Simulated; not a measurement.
**Scatterers in a linear Co chain**

Aim: how strongly do single defects scatter electrons in this chain?

Main program and level: unnamed code; DFT PBEsol, plane waves, PAW; relaxation of a chain's period, in the first sound run; inputs show where later runs differ.

This is a report of a sequence of runs, with most program output left out.

In doubt: warnings of the run leave room for a lower electronic state (steps 4, 5), so energies may not be the lowest and differences between runs may mislead.

**1. The structure**

The cell holds 1 atom: 1 Co. Cell: a = 7.500 Å, b = 7.500 Å, c = 2.344 Å, α = 90.0°, β = 90.0°, γ = 90.0°. Vacuum lies along a and b. The structure's axis is c.

**2. Relaxing the period**

Band widths follow the bond lengths, so the chain is relaxed first. The atoms and the third cell vector are free; the box across stays fixed as vacuum. Moments are seeded so that a magnetic state can form if it lies lower. A Fermi-Dirac smearing is set since the result may be a metal. The pressure printed is a third of the stress's trace over the whole box, vacuum included; only the stress along the axis is relaxed.

input.yaml

```yaml
crystal:
  lattice:
    - [7.5, 0.0, 0.0]
    - [0.0, 7.5, 0.0]
    - [0.0, 0.0, 2.3436]
  atoms:
    - { symbol: Co, position: [0.5, 0.5, 0.0], spin: 2.0 }
magnetization:
  spin_polarized: true
kpoints:
  mp_grid: { grid: [1, 1, 35] }
scf:
  occupations: { method: fermi_dirac, width: 0.05 }
hamiltonian:
  xc: pbesol
relax:
  cell: { fix: [a, b, alpha, beta, gamma] }
  max_steps: 60
```

Launch:

```
$ dft run input.yaml --threads 4 --pin off --max-ram 8192MiB --backend cpu --events-out ev --progress --plain --runs-dir out
```

The job ended after 10 s (4 threads of Arm Neoverse V1, shared host; peak memory 0.41 GiB).

Step by step:

```tsv
step	energy less that of the first step (eV)	largest force component (eV/Å)	pressure (GPa)	volume (Å³)
1	0.0000	0.0000	-1.01	131.83
2	-0.0501	0.0000	-0.74	128.45
3	-0.1169	0.0000	-0.48	122.02
4	-0.1003	0.0000	0.70	115.59
5	-0.1267	0.0000	-0.15	119.85
6	-0.1270	0.0000	-0.08	119.43
7*	-0.1260	0.0000	-0.08	119.43
```

Relaxation steps marked * repeat the geometry before them on a plane-wave basis chosen anew for their cell, so energy and pressure can jump there. Relaxation step 4 was tried and not accepted.

```tsv
cell as run	before	after	change
c (Å)	2.344	2.123	-9.4 %
```

Final coordinates:

```xyz
1
Lattice="7.5000 0.0000 0.0000 0.0000 7.5000 0.0000 0.0000 0.0000 2.1231" Properties=species:S:1:pos:R:3
Co    3.7500    3.7500    0.0000
```

Numbers from this step:

```yaml
energy_at_zero_smearing: -5089.3750 eV
total_moment: 2.199 μB
absolute_moment: 2.224 μB
cell_length_along_the_wire: 2.123 Å
```

Site moment by atom:

```tsv
atom	site moment (μB)
Co1	2.02
```

The cell's length comes to 2.123 Å with an absolute moment of 2.22 μB a cell.

**3. The wire at its relaxed period**

This step: DFT PBEsol, plane waves, PAW; channels and complex bands of a perfect chain.

At the relaxed period the Bloch states of the perfect chain are found at each energy: those that move forward count the open channels, and those that decay describe how a disturbance dies away inside the wire itself. An energy step of 0.035 eV is under the 0.039 eV that the program asks for its thermal average at 300 K.

input.yaml, the sections that differ from step 2:

```yaml
crystal:
  lattice:
    - [7.5, 0.0, 0.0]
    - [0.0, 7.5, 0.0]
    - [0.0, 0.0, 2.1231473408]
  atoms:
    - { symbol: Co, position: [0.5, 0.5, 0.0], spin: 2.02 }
kpoints:
  mp_grid: { grid: [1, 1, 38] }
output:
  transmission:
    e_range: [-2, 2]
    de: 0.035
    kmesh: [1, 1]
    reduced_basis: true
    leads: [[0, 0]]
# magnetization, scf, hamiltonian: as in step 2
# relax: removed
```

Wall time 16 s (4 threads); peak memory 0.45 GiB; 56 s of CPU time.

Numbers from this step:

```
energy at zero smearing                                   : -5089.3744 eV
total moment                                              : 2.207 μB
absolute moment                                           : 2.230 μB
channels at the energy nearest the Fermi level, spin up   : 1
channels at the energy nearest the Fermi level, spin down : 6
conductance of the lead as this run defines it            : 3.500 G₀
band gap                                                  : 0 eV
```

Table of open channels of the lead by energy, zero at the Fermi level:

```tsv
energy (eV)	spin up	spin down
-2.000	6	1
-1.790	4	3
-1.615	4	3
-1.405	4	3
-1.195	4	3
-0.985	4	4
-0.810	4	4
-0.600	1	4
-0.390	1	6
-0.215	1	6
-0.005	1	6
0.205	1	6
0.415	1	6
0.590	1	4
0.800	1	4
1.010	1	4
1.185	1	4
1.395	1	3
1.605	1	1
1.815	1	1
```

Spin up; the slowest values at each energy, most degenerate partners merged, listed up to 1.5 1/Å. Im kz of the slowest decaying states against energy, zero at the Fermi level:

```tsv
energy (eV)	decay 1 (Å⁻¹)	decay 2 (Å⁻¹)	decay 3 (Å⁻¹)	decay 4 (Å⁻¹)
-2.000	1.27	1.31	1.45	-
-1.790	0.167	0.177	1.25	1.29
-1.615	0.483	0.486	1.24	1.27
-1.405	0.666	0.668	1.22	1.25
-1.195	0.792	0.794	1.20	1.23
-0.985	0.889	0.890	1.18	1.20
-0.810	0.956	0.957	1.17	1.18
-0.600	0.112	0.218	1.02	1.03
-0.390	0.204	0.329	1.08	1.08
-0.215	0.247	0.397	1.11	1.12
-0.005	0.282	0.463	1.08	1.10
0.205	0.304	0.519	1.06	1.09
0.415	0.316	0.567	1.03	1.07
0.590	0.320	0.603	1.01	1.06
0.800	0.317	0.641	0.978	1.04
1.010	0.306	0.676	0.948	1.03
1.185	0.291	0.702	0.922	1.02
1.395	0.263	0.732	0.890	1.01
1.605	0.223	0.759	0.857	0.997
1.815	0.163	0.784	0.823	0.986
```

Spin down; the slowest values at each energy, most degenerate partners merged, listed up to 1.5 1/Å. Im kz of the slowest decaying states against energy, zero at the Fermi level:

```tsv
energy (eV)	decay 1 (Å⁻¹)	decay 2 (Å⁻¹)	decay 3 (Å⁻¹)	decay 4 (Å⁻¹)
-2.0000	0.236	0.553	1.05	1.07
-1.7550	0.465	0.986	0.999	1.23
-1.5100	0.353	0.911	0.923	1.20
-1.2650	0.172	0.821	0.832	1.18
-0.9850	0.691	0.701	1.15	1.22
-0.7400	0.531	0.542	1.12	1.19
-0.4950	0.240	0.260	1.09	1.16
-0.2500	1.07	1.13	1.30	1.47
-0.0050	1.04	1.10	1.27	1.45
0.2400	1.02	1.07	1.24	1.43
0.4850	0.230	0.236	0.989	1.04
0.7650	0.549	0.551	0.960	1.00
1.0100	0.698	0.699	0.935	0.967
1.2550	0.807	0.808	0.912	0.931
1.5000	0.0507	0.216	0.891	0.894
1.7450	0.112	0.333	0.855	0.871
```

By hand: the program gives 4.8210 × 10^14 S/m² over the cell's cross-section of 56.25 Å² = 5.625 × 10^-19 m², so one cell conducts 2.712 × 10^-4 S. Divided by G0 = 2e²/h = 7.748 × 10^-5 S this is 3.50 G0, a resistance of 3.69 kΩ.

At the computed energy nearest the Fermi level there are 1 spin-up and 6 spin-down channels, and the thermal average gives 3.50 G₀.

**4. Relaxing the junction, 15 atoms, defect N set into the chain**

This step: DFT PBEsol, plane waves, PAW; relaxation of a junction in a chain, ends held.

System of this step: linear Co chain, N set into the chain. The cell holds 15 atoms: 14 Co and 1 N. Its edges and angles: a = 7.500 Å, b = 7.500 Å, c = 31.123 Å, α = 90.0°, β = 90.0°, γ = 90.0°. Regions: held atoms, 7 atoms (7 Co); free atoms, 8 atoms (7 Co and 1 N). Vacuum lies along a and b. The structure's axis is c.

8 atoms at the defect are free to relax, while 7 stay where the perfect chain has them, so that the ends still repeat as a lead.

input.yaml

```yaml
crystal:
  lattice:
    - [7.5, 0.0, 0.0]
    - [0.0, 7.5, 0.0]
    - [0.0, 0.0, 31.1234627711]
  atoms:
    - { symbol: Co, position: [0.5, 0.5, 0.0], spin: 2.02 }
    - { symbol: Co, position: [0.5, 0.5, 0.068216938], spin: 2.02 }
    - { symbol: Co, position: [0.5, 0.5, 0.136433877], spin: 2.02 }
    - { symbol: Co, position: [0.5, 0.5, 0.204650815], spin: 2.02 }
    - { symbol: Co, position: [0.5, 0.5, 0.272867753], spin: 2.02 }
    - { symbol: Co, position: [0.5, 0.5, 0.341084692], spin: 2.02 }
    - { symbol: Co, position: [0.5, 0.5, 0.40930163], spin: 2.02 }
    - { symbol: Co, position: [0.5, 0.5, 0.477518568], spin: 2.02 }
    - { symbol: Co, position: [0.5, 0.5, 0.59069837], spin: 2.02 }
    - { symbol: Co, position: [0.5, 0.5, 0.658915308], spin: 2.02 }
    - { symbol: Co, position: [0.5, 0.5, 0.727132247], spin: 2.02 }
    - { symbol: Co, position: [0.5, 0.5, 0.795349185], spin: 2.02 }
    - { symbol: Co, position: [0.5, 0.5, 0.863566123], spin: 2.02 }
    - { symbol: Co, position: [0.5, 0.5, 0.931783062], spin: 2.02 }
    - { symbol: "N", position: [0.5, 0.5, 0.537650052], spin: 0.3 }
magnetization:
  spin_polarized: true
kpoints:
  mp_grid: { grid: [1, 1, 2] }
scf:
  occupations: { method: fermi_dirac, width: 0.05 }
hamiltonian:
  xc: pbesol
relax:
  constraints: [{ sites: [0, 1, 2, 3, 11, 12, 13] }]
  f_tol: 0.03
  max_steps: 40
```

Wall time 4.5 min (4 threads); peak memory 4.2 GiB; 17 min of CPU time.

The steps of the relaxation:

```tsv
step	energy less that of the first step (eV)	largest force component (eV/Å)
1	0.0000	2.4323
2	-0.2084	2.0672
3	-0.2646	2.8128
4	-0.4228	0.1376
5	-0.4230	0.1289
6	-0.4244	0.0378
7	-0.4245	0.0407
8	-0.4247	0.0144
```

Forces are held to the 8 operations that the run works with; a distortion that breaks them can't arise in this run.

The atoms that moved most (Å):

```tsv
atom	dx	dy	dz	length
Co8	0.000	0.000	0.170	0.170
Co7	0.000	0.000	0.115	0.115
Co9	0.000	0.000	-0.109	0.109
Co6	0.000	0.000	0.084	0.084
Co5	0.000	0.000	0.079	0.079
N15	0.000	0.000	-0.077	0.077
Co10	0.000	0.000	-0.046	0.046
Co11	0.000	0.000	-0.036	0.036
```

Numbers from this step:

```yaml
energy_at_zero_smearing: -71629.7203 eV
total_moment: 27.97 μB
absolute_moment: 28.91 μB
```

Site moment by atom:

```tsv
atom	site moment (μB)
Co1	2.01
Co2	2.01
Co3	2.03
Co4	2.01
Co5	2.03
Co6	2.02
Co7	1.90
Co8	0.84
Co9	0.71
Co10	1.89
Co11	2.01
Co12	2.02
Co13	2.01
Co14	2.02
N15	-0.17
```

The largest force component on a free atom ends at 0.014 eV/Å, under the limit of 0.03. N ends nearest to Co at 1.62 Å and Co at 1.62 Å; its sphere holds -0.17 μB.

**5. The open system, 15 atoms**

This step: DFT PBEsol, plane waves, PAW; transmission of a junction in a chain.

The cell is now read as a scatterer between two semi-infinite leads, named by two sites one period apart. The scattering states in its self-consistent potential are matched to the leads' states at each energy. One point across is taken, as for a wire in vacuum.

input.yaml

```yaml
crystal:
  lattice:
    - [7.5, 0.0, 0.0]
    - [0.0, 7.5, 0.0]
    - [0.0, 0.0, 31.1234627711]
  atoms:
    - { symbol: Co, position: [0.5, 0.5, 0.0], spin: 2.02 }
    - { symbol: Co, position: [0.5, 0.5, 0.068216938], spin: 2.02 }
    - { symbol: Co, position: [0.5, 0.5, 0.136433877], spin: 2.02 }
    - { symbol: Co, position: [0.5, 0.5, 0.204650815], spin: 2.02 }
    - { symbol: Co, position: [0.5, 0.5, 0.2753983757], spin: 2.03 }
    - { symbol: Co, position: [0.5, 0.5, 0.3437879715], spin: 2.02 }
    - { symbol: Co, position: [0.5, 0.5, 0.4130036516], spin: 1.9 }
    - { symbol: Co, position: [0.5, 0.5, 0.4829834893], spin: 0.84 }
    - { symbol: Co, position: [0.5, 0.5, 0.5872009766], spin: 0.71 }
    - { symbol: Co, position: [0.5, 0.5, 0.6574525706], spin: 1.89 }
    - { symbol: Co, position: [0.5, 0.5, 0.7259619701], spin: 2.01 }
    - { symbol: Co, position: [0.5, 0.5, 0.795349185], spin: 2.02 }
    - { symbol: Co, position: [0.5, 0.5, 0.863566123], spin: 2.02 }
    - { symbol: Co, position: [0.5, 0.5, 0.931783062], spin: 2.02 }
    - { symbol: "N", position: [0.5, 0.5, 0.5351731535], spin: -0.17 }
magnetization:
  spin_polarized: true
kpoints:
  mp_grid: { grid: [1, 1, 4] }
scf:
  occupations: { method: fermi_dirac, width: 0.05 }
hamiltonian:
  xc: pbesol
output:
  transmission:
    e_range: [-2, 2]
    de: 0.035
    kmesh: [1, 1]
    reduced_basis: true
    leads: [[13, 0]]
  dos: { projected: true, e_range: [-4, 3] }
  write_potential: true
  write_density: true
  volumetric_format: npy
  elf: true
```

Wall time 29 min (4 threads); peak memory 5.6 GiB.

Numbers from this step:

```yaml
energy_at_zero_smearing: -71629.7206 eV
total_moment: 27.86 μB
absolute_moment: 28.83 μB
transmission_at_the_energy_nearest_the_fermi_level_spin_up: 0.9995
transmission_at_the_energy_nearest_the_fermi_level_spin_down: 2.707
step_of_the_lead_s_hamiltonian: 17.7 meV
conductance_of_the_junction: 1.850 G₀
```

The transmission by energy, zero at the Fermi level:

```tsv
energy (eV)	spin up	spin down
-2.00	2.59	0.264
-1.90	2.76	0.287
-1.79	2.83	1.43
-1.69	2.88	1.84
-1.58	2.93	2.35
-1.48	2.96	2.26
-1.44	2.96	2.26
-1.37	2.96	2.32
-1.23	2.90	2.46
-1.12	2.87	2.48
-1.02	2.52	2.35
-0.92	1.22	2.55
-0.81	0.306	2.67
-0.70	0.0939	2.72
-0.60	0.137	2.64
-0.49	0.239	2.51
-0.39	0.401	2.48
-0.28	0.616	2.54
-0.18	0.832	2.61
-0.07	0.970	2.67
-0.01	1.000	2.71
0.07	0.987	2.75
0.17	0.919	2.82
0.28	0.829	2.89
0.38	0.740	2.94
0.48	0.661	2.96
0.59	0.594	2.95
0.69	0.538	2.92
0.80	0.492	2.88
0.91	0.454	2.85
1.01	0.423	2.86
1.11	0.397	2.88
1.22	0.376	2.77
1.36	0.354	1.93
1.47	0.340	0.519
1.57	0.329	0.457
1.68	0.319	0.412
1.78	0.311	0.378
1.89	0.303	0.351
1.99	0.314	0.329
```

The open channels of the lead by energy, zero at the Fermi level:

```tsv
energy (eV)	spin up	spin down
-2.000	5	1
-1.790	5	3
-1.615	5	3
-1.405	4	3
-1.195	4	4
-0.985	4	4
-0.810	4	4
-0.600	1	5
-0.390	1	5
-0.215	1	5
-0.005	1	6
0.205	1	5
0.415	1	5
0.590	1	5
0.800	1	5
1.010	1	4
1.185	1	4
1.395	1	3
1.605	1	1
1.815	1	1
```

Projected DOS an atom over height of the atomic layer and energy from the Fermi level. Layers: Co Co Co Co Co Co Co Co N Co Co Co Co Co Co (hydrogen named only where alone); broadened by a Gaussian of 0.15 eV, since few k-points sample the long cell.

Ten even steps from '_' (0.02 states/eV) to '@' (4.43 states/eV), each cell a mean:
```
::::....................::::::
::::::::::::..........::::::::
::::::::::::::........::::::::
++++++++++++==--==--==++++++++
++++**++******==----****++++**
::::::::::----**..**----::::::
----::--::::::==__**::--::--::
******##********__##++********
******++**++****__************
++++++++++++++**__%%++++++++++
++==++++++++++@@__%%++++++++==
====++==++++++##__##++==++==++
%%@@@@@@@@@@%%##__##%%%%@@@@@@
########**%%%%##__++@@%%######
----::------==--__::==--------
====--====::++..__..==::======
****######**%%______##**##**##
----==========______++========
::::::..::--::______----::..::
----------==::______::==----::
::::::::::....______..::::--::
......____________________....
```
Columns: height of the atomic layer (Å) from 0 to 29.0 (not evenly spaced); rows upwards: energy from the Fermi level (eV) from -3.98 to 1.47.

Spin density in the ca plane at fractional y = 0.500, with atoms of Co and N within 0.2 Å of it.

Values in e/Å³, 11 rows by 16 columns, each cell a mean:
```
 0.0  0.0  0.0  0.0  0.0  0.0  0.0  0.0  0.0  0.0  0.0  0.0  0.0  0.0  0.0  0.0
 0.0  0.0  0.0  0.0  0.0  0.0  0.0  0.0  0.0  0.0  0.0  0.0  0.0  0.0  0.0  0.0
 0.0  0.0  0.0  0.0  0.0  0.0  0.0  0.0  0.0  0.0  0.0  0.0  0.0  0.0  0.0  0.0
 0.0  0.0  0.0  0.0  0.0  0.0  0.0  0.0  0.0  0.0  0.0  0.0  0.0  0.0  0.0  0.0
 0.6  0.3  0.3  0.4  0.2  0.6  0.0  0.3  0.0  0.0  0.4  0.0  0.5  0.1  0.5  0.4
 2.3  1.0  1.5  1.8  0.6  2.4  0.1  1.3 -0.1 -0.1  1.1  0.0  2.4  0.6  2.0  1.4
 0.2  0.1  0.1  0.1  0.1  0.3  0.0  0.1  0.0  0.0  0.2  0.0  0.2  0.1  0.2  0.2
 0.0  0.0  0.0  0.0  0.0  0.0  0.0  0.0  0.0  0.0  0.0  0.0  0.0  0.0  0.0  0.0
 0.0  0.0  0.0  0.0  0.0  0.0  0.0  0.0  0.0  0.0  0.0  0.0  0.0  0.0  0.0  0.0
 0.0  0.0  0.0  0.0  0.0  0.0  0.0  0.0  0.0  0.0  0.0  0.0  0.0  0.0  0.0  0.0
 0.0  0.0  0.0  0.0  0.0  0.0  0.0  0.0  0.0  0.0  0.0  0.0  0.0  0.0  0.0  0.0
```
Columns run along c (16.0 Å, from fractional 0.25 to 0.77 of the cell), rows up along a (7.5 Å). Atoms in or near the plane, at fractional coordinates: Co at (0.28, 0.50), Co at (0.34, 0.50), Co at (0.41, 0.50), Co at (0.48, 0.50), Co at (0.59, 0.50), Co at (0.66, 0.50), Co at (0.73, 0.50), N at (0.54, 0.50).

Electrostatic potential energy in the ca plane at fractional y = 0.500, with atoms of Co and N within 0.2 Å of it. With pseudopotentials it is smooth inside the atoms' cores, unlike the true potential.

Values in eV, 11 rows by 16 columns, each cell a mean:
```
  2   2   2   2   2   2   2   2   2   2   2   2   2   2   2   2
  2   2   2   2   2   2   2   2   2   2   2   2   2   2   2   2
  2   2   2   2   2   2   2   2   2   2   2   2   2   2   2   2
 -2  -1  -1  -1  -1  -2   0  -2   1   1  -2   0  -2  -1  -2  -1
-31 -22 -25 -27 -19 -33 -13 -37 -17 -17 -37 -13 -33 -19 -28 -24
-49 -38 -42 -45 -34 -53 -26 -59 -40 -40 -59 -25 -53 -34 -46 -41
-19 -13 -15 -17 -11 -20  -8 -23  -8  -8 -23  -7 -20 -11 -17 -15
  0   0   0   0   0   0   1   0   2   2   0   1   0   0   0   0
  2   2   2   2   2   2   2   2   2   2   2   2   2   2   2   2
  2   2   2   2   2   2   2   2   2   2   2   2   2   2   2   2
  2   2   2   2   2   2   2   2   2   2   2   2   2   2   2   2
```
Columns run along c (16.0 Å, from fractional 0.25 to 0.77 of the cell; values clipped at the 3rd and 97th percentile), rows up along a (7.5 Å). Atoms in or near the plane, at fractional coordinates: Co at (0.28, 0.50), Co at (0.34, 0.50), Co at (0.41, 0.50), Co at (0.48, 0.50), Co at (0.59, 0.50), Co at (0.66, 0.50), Co at (0.73, 0.50), N at (0.54, 0.50).

Valence density in the ca plane at fractional y = 0.500, with atoms of Co and N within 0.2 Å of it. It is the smooth field of the valence electrons, not physical close to the nuclei.

Ten steps, logarithmic in the rise over the least value, from '0' (0 e/Å³) to '9' (42 e/Å³), each cell a mean:
```
00000000000000000000000000000000000000000000
00000000000000000000000000000000000000000000
00000000000000000000000000000000000000000000
00000000000000000000000000000000000000000000
00000000000000000000000000000000000000000000
00000000000000000000000000000000000000000000
00000000000000000000000000000000000000000000
12211012211012211012211111112210012211012210
25652135652136642136642333236641136642136641
38983248973248972148973444349962149973259962
37863137862147862147863344347862147862148852
13431123431123431123431222124421124431124421
01100001110001100001100010001100001100001100
00000000000000000000000000000000000000000000
00000000000000000000000000000000000000000000
00000000000000000000000000000000000000000000
00000000000000000000000000000000000000000000
00000000000000000000000000000000000000000000
00000000000000000000000000000000000000000000
00000000000000000000000000000000000000000000
```
Columns run along c (16.0 Å, from fractional 0.25 to 0.77 of the cell), rows up along a (7.5 Å). Atoms in or near the plane, at fractional coordinates: Co at (0.28, 0.50), Co at (0.34, 0.50), Co at (0.41, 0.50), Co at (0.48, 0.50), Co at (0.59, 0.50), Co at (0.66, 0.50), Co at (0.73, 0.50), N at (0.54, 0.50).

By hand: the program gives 2.5489 × 10^14 S/m² over the cell's cross-section of 56.25 Å² = 5.625 × 10^-19 m², so one cell conducts 1.434 × 10^-4 S. Divided by G0 = 2e²/h = 7.748 × 10^-5 S this is 1.85 G0, a resistance of 6.97 kΩ.

The conductance is 1.85 G₀, with 1 spin-up and 6 spin-down channels open in the lead. The lead's Hamiltonian steps by 17.7 meV, which the program lets pass, though it counts in the error estimate.

(Continued in part 2 of 2.)

[Logs are printed without paths, hosts, clocks, repeated set-up lines and the standing remarks that a program may print on its own settings, such as how far it seeks lower states.]

[Hosts, paths, dates, database ids (printed as entryN), source tags and the programs' standing remarks are cut or masked in the printed files.]
